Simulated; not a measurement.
# The valence band of FeC2S2N2 as photoemission sees it, part 2 of 5

Wanted: projected DOS of FeC2S2N2, weighted into photoemission and X-ray emission spectra, at several levels of theory.

DFT, PBE, plane-wave PAW, default files, scalar-relativistic (the session's first sound run).

So far: Set-up; Self-consistent run, DOS and bands.

**2. Self-consistent run, DOS and bands (continued)**

The intensity has structure finer than the step of the table below, so its rows give means over 1 eV, whole bins alone (the curve runs from -20.3 to 1.43 eV). Peaks (eV: height): Fe L-alpha -3.0: 100.0, -0.2: 77.2; S K-beta -2.3: 100.0; S K-beta, E along x -7.8: 88.4; S K-beta, E along y -2.6: 135; S K-beta, E along z -2.2: 170.

Shapes are the site's partial DOS without matrix elements, which overweights lines from ligand s bands. The intensity by emission energy less the core level's binding energy, zero at the Fermi level; means over each step; 7 of 14 lines; values in % of the unpolarised maximum:

| emission energy less the core level's binding energy (eV) | Fe L-alpha | S K-beta | S K-beta, E along x | S K-beta, E along y | S K-beta, E along z | S L2,3 | N K |
| --- | --- | --- | --- | --- | --- | --- | --- |
| -19 | 0.330 | 1.52 | 3.63 | 0.404 | 0.517 | 5.50 | 6.74 |
| -18 | 0.366 | 1.64 | 3.89 | 0.459 | 0.580 | 7.08 | 6.77 |
| -17 | 0.320 | 1.36 | 2.94 | 0.505 | 0.633 | 9.20 | 2.52 |
| -16 | 0.415 | 1.86 | 4.10 | 0.604 | 0.892 | 25.2 | 1.34 |
| -15 | 0.718 | 3.28 | 7.66 | 0.765 | 1.41 | 81.8 | 1.19 |
| -14 | 0.648 | 2.71 | 5.98 | 0.875 | 1.27 | 46.9 | 1.01 |
| -13 | 0.536 | 1.96 | 3.71 | 1.03 | 1.13 | 12.8 | 1.01 |
| -12 | 0.619 | 2.15 | 3.86 | 1.31 | 1.29 | 5.76 | 1.27 |
| -11 | 0.833 | 3.04 | 5.69 | 1.77 | 1.67 | 3.77 | 1.88 |
| -10 | 1.32 | 5.50 | 11.5 | 2.62 | 2.41 | 3.84 | 3.59 |
| -9 | 3.06 | 14.5 | 34.6 | 4.68 | 4.20 | 10.1 | 12.7 |
| -8 | 7.15 | 32.1 | 79.7 | 8.87 | 7.70 | 34.2 | 33.5 |
| -7 | 9.92 | 37.7 | 78.6 | 18.6 | 15.8 | 25.2 | 41.5 |
| -6 | 15.4 | 47.8 | 58.8 | 46.9 | 37.5 | 15.6 | 88.8 |
| -5 | 22.0 | 51.4 | 26.1 | 70.9 | 57.3 | 7.60 | 77.3 |
| -4 | 59.8 | 53.3 | 10.1 | 75.7 | 73.9 | 5.20 | 57.0 |
| -3 | 95.1 | 83.4 | 6.35 | 123 | 121 | 6.27 | 53.2 |
| -2 | 53.2 | 88.3 | 4.25 | 111 | 150 | 2.45 | 41.7 |
| -1 | 43.3 | 51.2 | 5.26 | 71.9 | 76.5 | 1.76 | 22.0 |
| 0 | 47.1 | 17.8 | 2.84 | 26.5 | 23.9 | 1.09 | 4.59 |

Shapes are the site's partial DOS without matrix elements, which overweights lines from ligand s bands. Emission peaks, by row, the first 40 of 59 rows:

| line | energy (eV) | height (%) |
| --- | --- | --- |
| Fe L-alpha | -2.95 | 100 |
| Fe L-alpha | -0.7 | 55.79 |
| Fe L-alpha | -0.2 | 77.46 |
| S K-beta | -7.7 | 35.7 |
| S K-beta | -4.85 | 52.32 |
| S K-beta | -2.25 | 100 |
| S K-beta | -0.9 | 53.92 |
| S K-beta, E along x | -14.75 | 8.537 |
| S K-beta, E along x | -7.8 | 88.43 |
| S K-beta, E along x | -0.75 | 6.396 |
| S K-beta, E along y | -4.9 | 74.49 |
| S K-beta, E along y | -2.5 | 134.7 |
| S K-beta, E along y | -0.85 | 77.99 |
| S K-beta, E along z | -2.15 | 170.2 |
| S L2,3 | -18.35 | 7.374 |
| S L2,3 | -14.75 | 100 |
| S L2,3 | -7.85 | 41.25 |
| S L2,3 | -6.85 | 24.91 |
| S L2,3 | -3.05 | 7.275 |
| N K | -18.5 | 9.123 |
| N K | -7.9 | 37.47 |
| N K | -5.75 | 100 |
| N K | -4.65 | 75.92 |
| N K | -3.9 | 55.18 |
| N K | -3.2 | 57.83 |
| N K | -2.25 | 52.06 |
| N K | -0.8 | 29 |
| N K, E along x | -18.5 | 25.75 |
| N K, E along x | -7.95 | 90.4 |
| N K, E along x | -5.85 | 138.4 |
| N K, E along x | -3.1 | 17.75 |
| N K, E along x | -2.2 | 16.54 |
| N K, E along x | -0.9 | 23.73 |
| N K, E along y | -5.15 | 97.54 |
| N K, E along y | -4.75 | 97.7 |
| N K, E along y | -3.85 | 91.9 |
| N K, E along y | -3.25 | 92.81 |
| N K, E along y | -2.55 | 72.7 |
| N K, E along y | -0.75 | 34.42 |
| N K, E along z | -5.85 | 81.73 |

Spin density in the ac plane of the conventional cell at fractional y = 0.000, with atoms of Fe and S and N and C within 0.2 Å of it.

Ten even steps from '0' (0.0 e/Å³) to '9' (7.0 e/Å³), each cell a mean:
```
620000000000000000000000000015
100000000000000000000000000001
000000000000000000000000000000
000000000000000000000000000000
000000000000000000000000000000
000000000000000000000000000000
000000000000000000000000000000
000000000000000000000000000000
000000000000000000000000000000
000000000000000000000000000000
000000000000000000000000000000
000000000000000000000000000000
000000000000000000000000000000
000000000000000000000000000000
000000000000000000000000000000
310000000000000000000000000002
930000000000000000000000000016
```
Columns run along a (10.6 Å), rows up along c (6.2 Å), edges of the conventional cell, whose origin can differ from the input's. Atoms in or near the plane, at fractional coordinates: Fe at (0.00, 0.00), S at (0.39, 0.73), S at (0.61, 0.27), N at (0.14, 0.82), N at (0.86, 0.18), C at (0.24, 0.78), C at (0.76, 0.22).

Valence density in the ac plane of the conventional cell at fractional y = 0.000, with atoms of Fe and S and N and C within 0.2 Å of it. It is the smooth field of the valence electrons, not physical close to the nuclei.

Values in e/Å³, 9 rows by 16 columns, each cell a mean:
```
 8  1  1  1  0  0  0  0  0  0  0  0  0  0  0  8
 0  2  4  3  1  1  1  1  0  0  0  0  0  0  0  0
 0  1  1  1  1  1  1  1  0  0  0  0  0  0  0  0
 0  0  0  0  0  1  1  0  0  0  0  0  0  0  0  0
 0  0  0  0  0  0  0  0  0  0  0  0  0  0  0  0
 0  0  0  0  0  0  0  0  0  1  1  1  0  0  0  0
 0  0  0  0  0  0  0  0  1  1  1  2  2  2  2  0
 1  0  0  0  0  0  0  0  0  1  1  1  2  3  2  1
15  1  0  0  0  0  0  0  0  0  0  0  0  1  1  8
```
Columns run along a (10.6 Å), rows up along c (6.2 Å), edges of the conventional cell, whose origin can differ from the input's. Atoms in or near the plane, at fractional coordinates: Fe at (0.00, 0.00), S at (0.39, 0.73), S at (0.61, 0.27), N at (0.14, 0.82), N at (0.86, 0.18), C at (0.24, 0.78), C at (0.76, 0.22).

Electrostatic potential energy in the ac plane of the conventional cell at fractional y = 0.000, with atoms of Fe and S and N and C within 0.2 Å of it. With pseudopotentials it is smooth inside the atoms' cores, unlike the true potential.

Ten even steps from '0' (-52 eV) to '9' (10 eV), each cell a mean:
```
026888999999999999999999999720
368523777888889999999999999742
787100312674458999999999999887
996101000533337999999999999999
998656104524437999999999999999
999998668633358999999999999999
999999999865789999999999999999
999999999999999999999999999999
999999999999999999999999999999
999999999999999999888999999999
999999999999999986446888899999
999999999999999863334753688999
999999999999999843434400232599
889999999999999853336300100389
567999999999999976678635301687
125899999999999999999888756862
005899999999999999999999999730
```
Columns run along a (10.6 Å; values clipped at the 3rd and 97th percentile), rows up along c (6.2 Å), edges of the conventional cell, whose origin can differ from the input's. Atoms in or near the plane, at fractional coordinates: Fe at (0.00, 0.00), S at (0.39, 0.73), S at (0.61, 0.27), N at (0.14, 0.82), N at (0.86, 0.18), C at (0.24, 0.78), C at (0.76, 0.22).

The spectra weight each projected shell by its atomic cross section (Dirac–Hartree–Slater) and angular factor, for linear light with the analyser at 0° from the polarisation. Broadening, on top of any smearing of the DOS itself: a Gaussian of 0.1 eV and a Lorentzian of 0.05 eV plus 0.08 times the binding energy (full widths), Fermi edge at 20 K. Curves are cut 10 eV under the photon energy, above any shell that the free atom's threshold puts out of reach, or at the lower edge of the window: 20.3 eV at 60 eV, 20.3 eV at 1486.7 eV and 20.3 eV at 5414.7 eV. A star in tables and legends marks shells that hold the states left over by the projection (0.9 % of the filled ones), a stand-in for orbitals that the files don't project on. Dipole terms alone, which is rough above 3 keV; no background, satellites or final-state effects.

Share of each shell in the spectrum's area (%), by photon energy:

| shell | 60 eV | 1486.7 eV | 5414.7 eV |
| --- | --- | --- | --- |
| Fe 4s | 0.2 | 1.9 | 4.6 |
| Fe 3d | 30.9 | 17.3 | 3.1 |
| S 3s | 5.0 | 37.3 | 63.2 |
| S 3p | 7.9 | 17.1 | 6.6 |
| N 2s | 8.9 | 18.0 | 16.4 |
| N 2p | 29.5 | 1.1 | 0.2 |
| C 2s | 5.5 | 6.7 | 5.6 |
| C 2p | 12.1 | 0.3 | 0.1 |

At the Fermi level the DOS is 2.29 states/eV a cell, and on the broadened curves Fe 3d holds 86 % of the total there.

**3. With a Hubbard U**

This step: DFT, PBE+U, plane-wave PAW, default files, scalar-relativistic.

Semilocal functionals spread d and f electrons too much; a Hubbard U localises them.

input.yaml

```yaml
crystal:
  lattice:
    - [5.315, -1.871, 0.0]
    - [5.315, 1.871, 0.0]
    - [-1.6003469016, 0.0, 5.9567704165]
  atoms:
    - { symbol: Fe, position: [0.0, 0.0, 0.0], spin: 3.0 }
    - { symbol: S, position: [0.3897, 0.3897, 0.7332] }
    - { symbol: S, position: [0.6103, 0.6103, 0.2668] }
    - { symbol: "N", position: [0.14037, 0.14037, 0.82342] }
    - { symbol: "N", position: [0.85963, 0.85963, 0.17658] }
    - { symbol: C, position: [0.24139, 0.24139, 0.778] }
    - { symbol: C, position: [0.75861, 0.75861, 0.222] }
magnetization:
  spin_polarized: true
kpoints:
  mp_grid: { grid: [8, 8, 4] }
  band_path:
    path:
      - [[0.0, 0.0, 0.0], [-0.283216, 0.283216, 0.0]]
      - [[-0.716784, -0.283216, 0.0], [-0.5, -0.5, 0.0], [0.0, 0.0, 0.0], [-0.5, -0.5, 0.5], [-0.731637, -0.268363, 0.5]]
      - [[-0.268363, 0.268363, 0.5], [0.0, 0.0, 0.5], [0.0, 0.0, 0.0]]
      - [[-0.5, 0.0, 0.5], [0.0, 0.0, 0.0], [-0.5, 0.0, 0.0]]
    npoints: 10
scf:
  occupations: { method: fermi_dirac, width: 0.02 }
  n_extra_bands: 18
hamiltonian:
  xc: pbe
  pseudopotentials: { kind: paw }
  hubbard: [{ species: Fe, l: d, u_eff: 5.3 }]
output:
  forces: true
  stress: true
  dos:
    projected: true
    de: 0.05
    e_range: [-30, 12]
    nscf_kmesh: { grid: [12, 12, 8] }
  fatbands: true
```

Run with:

```
dft run input.yaml --threads 2 --pin off --max-ram 4096MiB --backend cpu --events-out ev --progress --plain --runs-dir out
```

Numbers of over 12 decimals in the logs are rounded to 6 here.

The log of the run:

```text
Fe: projections on atomic orbitals take those of the free atom [Ne] 3s2 3p6 3d6 4s2, of charge +0.00 (hamiltonian.pseudopotentials.projection_atoms); the dataset's partial waves leave at most 1.1e-6 of an orbital's norm unspanned inside its sphere
S: projections on atomic orbitals take those of the free atom [Ne] 3s2 3p4, of charge +0.00 (hamiltonian.pseudopotentials.projection_atoms); the dataset's partial waves leave at most 1.6e-7 of an orbital's norm unspanned inside its sphere
N: projections on atomic orbitals take those of the free atom [He] 2s2 2p3, of charge +0.00 (hamiltonian.pseudopotentials.projection_atoms); the dataset's partial waves leave at most 9.3e-9 of an orbital's norm unspanned inside its sphere
C: projections on atomic orbitals take those of the free atom [He] 2s2 2p2, of charge +0.00 (hamiltonian.pseudopotentials.projection_atoms); the dataset's partial waves leave at most 3.7e-9 of an orbital's norm unspanned inside its sphere
[...]
Crystal: 7 atoms, lattice volume = 118.473 Å³
Basis set: ecut = 420 eV, 2311 PW (Γ), exchange–correlation on 80×80×90 points (8 copies of the dense FFT grid, shifted against one another)
Bands: 41, of which v1, the nominal top of the filled ones, is band 23 counted from 1 (22 counted from 0)
Symmetry: 4 space group operations
[...]
k-points: 78 of 256
[...]
Starting moments: Σ|m| = 3 μB on 1 of 7 sites
[...]
SCF iter   1: F=—  HF=-7558.801916 eV  |F-HF|=—  |Δ(HF+E_count)|=         —  Δρ=2.12e-1 (↑7.55e-2 ↓2.12e-1)  dr2=1.19e2  dr2_m=5.77e0  M=1.182 μB ∫|m|=1.219 μB  β_m=0.30  ethr=3.10e-3  ⟨swp⟩=6.0  Hψ=30348  notcnv=0  defer=250
[...]
SCF iter   7: F=—  HF=-7551.160783 eV  |F-HF|=—  |Δ(HF+E_count)|=   2.69e-1  Δρ=2.54e-3 (↑2.54e-3 ↓1.94e-3)  dr2=1.93e-2  dr2_m=8.03e-4  M=4.000 μB ∫|m|=4.046 μB  β_m=0.30  ethr=2.48e-4  ⟨swp⟩=2.1  Hψ=9403  notcnv=0  defer=1695
[...]
spin-set hold released at iteration 7 (site moments contracting): the magnetisation degrees of freedom join the quasi-Newton model from the next iteration; the mixer history was flushed
SCF iter   8: F=—  HF=-7551.312642 eV  |F-HF|=—  |Δ(HF+E_count)|=   1.52e-1  Δρ=1.72e-3 (↑1.66e-3 ↓1.72e-3)  dr2=1.08e-2  dr2_m=1.06e-3  M=4.000 μB ∫|m|=4.044 μB  β_m=0.65  ethr=4.19e-5  ⟨swp⟩=2.0  Hψ=10661  notcnv=0  defer=1740
[...]
SCF iter  21: F=-7551.498277 eV  HF=-7551.498277 eV  |F-HF|=7.66e-10  |Δ(HF+E_count)|=   7.22e-9  Δρ=6.51e-7 (↑5.87e-7 ↓6.51e-7)  dr2=2.18e-9  dr2_m=4.23e-11  M=4.000 μB ∫|m|=4.030 μB  ethr=1.81e-11  ⟨swp⟩=1.5  Hψ=14211  notcnv=0
SCF 1 converged in 21 iterations: F = -7551.498277 eV  dr2 = 2.18e-9
[...]
Symmetry: 2 space group operations
k-points: 132 of 256
[...]
Starting moments: Σ|m| = 3 μB on 1 of 7 sites; this step starts from the density that it was given
iter 1 solved again at ethr=2.80e-11 eV; its pass at ethr=2.17e-6 eV (dr2=1.29e-8 eV) is discarded
SCF iter   1: F=—  HF=-7551.498277 eV  |F-HF|=—  |Δ(HF+E_count)|=         —  Δρ=6.52e-7 (↑5.88e-7 ↓6.52e-7)  dr2=2.18e-9  dr2_m=4.22e-11  M=4.000 μB ∫|m|=4.030 μB  ethr=2.80e-11  ⟨swp⟩=1.0  Hψ=122155  notcnv=0
[...]
spin=Collinear: Resta preconditioning applied to the charge; magnetization (m = ρ↑ − ρ↓) channel mixes plain (no charge-response kernel on spin).
SCF iter   2: F=—  HF=-7551.498277 eV  |F-HF|=—  |Δ(HF+E_count)|=   4.66e-8  Δρ=1.04e-5 (↑9.75e-6 ↓1.04e-5)  dr2=5.89e-7  dr2_m=1.86e-8  M=4.000 μB ∫|m|=4.030 μB  ethr=2.17e-6  ⟨swp⟩=1.0  Hψ=31152  notcnv=0
SCF iter   3: F=-7551.498277 eV  HF=-7551.498277 eV  |F-HF|=9.07e-9  |Δ(HF+E_count)|=   5.44e-8  Δρ=2.16e-6 (↑2.16e-6 ↓1.56e-6)  dr2=1.08e-8  dr2_m=8.24e-10  M=4.000 μB ∫|m|=4.030 μB  ethr=2.17e-10  ⟨swp⟩=1.5  Hψ=22993  notcnv=0
an SCF along what the orbitals of the run's state read of its open shells (or to have them read: on a GPU, or by another smearing), with 2 of the crystal's symmetry operations given up (132 k-points in place of 78), reached no lower state that the run goes on to. This is no proof of a minimum
NSCF: frozen V_eff on 94 k-points
[...]
SCF converged after 21 iterations
an eigenvalue changed by more than its tolerance at an iteration that met the thresholds in force, so the SCF went on 1 time: the last check found none over its tolerance
Magnetization: 4.0000 μB (25.0000 up, 21.0000 down)
Absolute magnetization: 4.0305 μB (∫|ρ↑−ρ↓|, with the PAW one-centre terms)
[...]
Per-site moments (μB) at R_I (Å): [(3.360369, 0.850993), (0.025188, 0.688749), (0.025188, 0.688749), (0.017184, 0.485934), (0.017184, 0.485934), (0.00327868, 0.485934), (0.00327868, 0.485934)]
Free energy (F): -7551.498277 eV
[...]
Internal energy: -7551.498277 eV  (E = F + TS)
E sigma→0 (E₀):  -7551.498277 eV
Fermi energy:    5.028276 eV
[...]
--- Forces (eV/Å), atoms counted from 1 ---
  atom   1  Fe    -0.00000000     0.00000000    -0.00000000
  atom   2  S     -0.77604528     0.00000000    -0.36423058
  atom   3  S      0.77604528     0.00000000     0.36423058
  atom   4  N      0.88073737     0.00000000    -0.41358368
  atom   5  N     -0.88073737     0.00000000     0.41358368
  atom   6  C     -0.08516221     0.00000000     0.32508071
  atom   7  C      0.08516221     0.00000000    -0.32508071
  max |Σ_I F_I| component: 1.11e-16 eV/Å
--- Stress (GPa, compression-positive) ---
       -1.432776      -0.000000       1.013057
       -0.000000       3.366250       0.000000
        1.013056       0.000000       3.308800
  P = ⅓ Tr σ = 1.7474 GPa (17.474 kbar)
--- Band table (eV; the first three rows and the last of 156) ---
  k-point 0 ↑: bands = [... 19 lower, 0.3942, 1.0713, 2.2131, 2.3773, 3.1441, 3.5764, 7.1390, 7.5790, ... 14 higher]
  k-point 1 ↑: bands = [... 19 lower, 0.4392, 0.9332, 2.2261, 2.3537, 3.1754, 3.5798, 7.4422, 7.6623, ... 14 higher]
  k-point 2 ↑: bands = [... 19 lower, 0.4625, 0.7842, 2.2402, 2.3780, 3.1701, 3.5821, 7.8090, 7.9293, ... 14 higher]
  k-point 77 ↓: bands = [... 19 lower, 2.9308, 3.2493, 6.4288, 6.6370, 6.8520, 7.8636, 8.1981, 8.3032, ... 14 higher]
Occupation matrices written to <dir>
```

It took 3.1 min on 2 threads of Arm Neoverse V2, shared host; peak memory 2.7 GiB.

This step gave:

| Item | Value |
| --- | --- |
| free energy | -7551.4983 eV |
| Fermi energy | 5.028 eV |
| magnetization | 4 μB |
| absolute magnetization | 4.030 μB |
| site moments | 3.360, 0.02519, 0.02519, 0.01718, 0.01718, 0.003279, 0.003279 μB |
| pressure | 1.747 GPa |
| gap on the k-mesh | 2.556 eV |
| zero of energy | valence-band maximum |
| share of occupied states in no projected shell | 0.0087 of the occupied states in the window |
| gap on the path | 2.556 eV |
| least direct gap on the path | 2.556 eV |
| valence top on path | 0 eV |

Electronic bands along the path, in eV, zero at the valence-band maximum; # counts the bands kept:

| point | up #14 | up #15 | up #16 | up #17 | down #10 | down #11 | down #12 | down #13 |
| --- | --- | --- | --- | --- | --- | --- | --- | --- |
| Γ | -1.53 | -1.37 | -0.60 | -0.17 | -1.71 | -1.42 | -1.25 | -0.95 |
| halfway | -1.75 | -1.73 | -0.65 | -0.47 | -2.19 | -1.72 | -1.35 | -1.05 |
| C | -2.00 | -1.97 | -0.96 | -0.34 | -2.07 | -2.03 | -1.45 | -0.84 |
| jump to C2 | -2.00 | -1.97 | -0.96 | -0.34 | -2.07 | -2.03 | -1.45 | -0.84 |
| halfway | -1.73 | -0.96 | -0.75 | -0.63 | -2.36 | -1.22 | -1.19 | -0.66 |
| Y2 | -1.27 | -0.83 | -0.58 | 0.00 | -2.12 | -0.87 | -0.76 | -0.49 |
| halfway | -1.25 | -1.00 | -0.69 | -0.13 | -2.07 | -1.26 | -0.94 | -0.64 |
| Γ | -1.53 | -1.37 | -0.60 | -0.17 | -1.71 | -1.42 | -1.25 | -0.95 |
| halfway | -1.36 | -1.02 | -0.68 | -0.14 | -1.94 | -1.22 | -0.97 | -0.67 |
| M2 | -1.19 | -0.98 | -0.59 | -0.04 | -2.05 | -0.90 | -0.81 | -0.50 |
| halfway | -1.46 | -1.02 | -0.72 | -0.60 | -1.98 | -1.37 | -1.29 | -0.80 |
| D | -2.00 | -1.70 | -0.93 | -0.44 | -2.31 | -1.71 | -1.48 | -1.05 |
| jump to D2 | -2.00 | -1.70 | -0.93 | -0.44 | -2.31 | -1.71 | -1.48 | -1.05 |
| halfway | -1.96 | -1.85 | -0.64 | -0.62 | -2.21 | -1.73 | -1.29 | -1.18 |
| A | -1.50 | -1.37 | -0.58 | -0.16 | -1.97 | -1.40 | -1.25 | -1.02 |
| halfway | -1.52 | -1.39 | -0.57 | -0.17 | -1.81 | -1.41 | -1.27 | -0.98 |
| Γ | -1.53 | -1.37 | -0.60 | -0.17 | -1.71 | -1.42 | -1.25 | -0.95 |
| jump to L2 | -2.71 | -1.42 | -1.02 | -0.41 | -2.57 | -1.66 | -1.32 | -1.16 |
| halfway | -1.96 | -1.38 | -0.71 | -0.48 | -2.07 | -1.70 | -1.31 | -1.03 |
| Γ | -1.53 | -1.37 | -0.60 | -0.17 | -1.71 | -1.42 | -1.25 | -0.95 |
| halfway | -1.98 | -1.38 | -0.70 | -0.47 | -2.05 | -1.75 | -1.36 | -0.98 |
| V2 | -2.46 | -1.68 | -1.04 | -0.32 | -2.33 | -1.77 | -1.57 | -0.93 |

Of the projections kept (Fe s, Fe d, S s, S p, N s, N p, C s, C p, not projected), the largest for each band there; the rest of the weight can lie on other orbitals:

| point | up #14 | up #15 | up #16 | up #17 | down #10 | down #11 | down #12 | down #13 |
| --- | --- | --- | --- | --- | --- | --- | --- | --- |
| Γ | S p 0.74 | S p 0.77 | S p 0.51 | S p 0.71 | S p 0.59 | S p 0.75 | S p 0.77 | Fe d 0.41 |
| C | S p 0.53 | S p 0.63 | S p 0.45 | S p 0.71 | S p 0.69 | S p 0.43 | Fe d 0.44 | S p 0.64 |
| C2 | S p 0.53 | S p 0.63 | S p 0.45 | S p 0.71 | S p 0.69 | S p 0.43 | Fe d 0.44 | S p 0.64 |
| Y2 | S p 0.45 | S p 0.71 | S p 0.74 | S p 0.71 | Fe d 0.77 | S p 0.45 | S p 0.71 | S p 0.75 |
| Γ | S p 0.74 | S p 0.77 | S p 0.51 | S p 0.71 | S p 0.59 | S p 0.75 | S p 0.77 | Fe d 0.41 |
| M2 | S p 0.40 | S p 0.84 | S p 0.77 | S p 0.67 | N p 0.45 | S p 0.85 | S p 0.43 | S p 0.78 |

Simulated valence spectra by photon energy, shown to 13 eV, since a deeper line would dwarf them at some energies; the 100 % can be that line's tail at the edge; this run's widths, added to any smearing of the DOS itself: Gaussian 0.6 eV, Lorentzian 0.1 eV plus 0.05 an eV of depth. The intensity by binding energy, zero at the valence-band maximum; values in % of the maximum within 13 eV:

| binding energy (eV) | 150 eV | 1486.7 eV | 5414.7 eV |
| --- | --- | --- | --- |
| -1.0 | 1.19 | 1.63 | 1.22 |
| -0.5 | 2.09 | 2.89 | 1.91 |
| 0.0 | 9.64 | 14.1 | 7.68 |
| 0.5 | 35.4 | 50.5 | 26.8 |
| 1.0 | 55.6 | 72.6 | 37.7 |
| 1.5 | 51.2 | 65.5 | 34.8 |
| 2.0 | 45.3 | 54.7 | 30.7 |
| 2.5 | 41.0 | 44.3 | 25.6 |
| 3.0 | 35.0 | 35.1 | 24.4 |
| 3.5 | 47.0 | 44.6 | 29.8 |
| 4.0 | 59.5 | 62.2 | 45.2 |
| 4.5 | 63.2 | 73.5 | 59.7 |
| 5.0 | 62.2 | 75.3 | 63.3 |
| 5.5 | 72.2 | 82.2 | 66.5 |
| 6.0 | 99.4 | 99.6 | 70.2 |
| 6.5 | 71.7 | 92.3 | 84.0 |
| 7.0 | 46.8 | 87.1 | 99.2 |
| 7.5 | 33.7 | 63.9 | 74.1 |
| 8.0 | 23.3 | 38.1 | 42.1 |
| 8.5 | 9.16 | 15.2 | 17.0 |
| 9.0 | 3.93 | 7.02 | 8.17 |
| 9.5 | 2.48 | 4.94 | 6.10 |
| 10.0 | 1.89 | 4.34 | 5.73 |
| 10.5 | 1.62 | 4.39 | 6.20 |
| 11.0 | 1.53 | 4.99 | 7.49 |
| 11.5 | 1.62 | 6.37 | 10.0 |
| 12.0 | 1.97 | 9.24 | 15.2 |
| 12.5 | 2.94 | 16.1 | 27.3 |

Spectra as before, but with a recipe of its own (widths, and in some runs the light), which changes peak heights and what is resolved: Gaussian 0.6 eV, Lorentzian 0.1 eV plus 0.05 times the binding energy, unpolarised light, analyser at 90°, Fermi edge at 77 K; some photon energies differ too.

(Continued in part 3 of 5.)

[Logs are printed without paths, hosts, clocks, repeated set-up lines and the standing remarks that a program may print on its own settings, such as how far it seeks lower states.]

[Hosts, paths, dates, database ids (printed as entryN), source tags and the programs' standing remarks are cut or masked in the printed files.]

[Maps of the electrostatic potential energy from the program leave out the sawtooth potential of an applied field or a dipole correction, so their vacuum need not be flat; work functions include it.]

[Peak lists hold at most the 14 tallest peaks of each spectrum; further lines can be left out.]
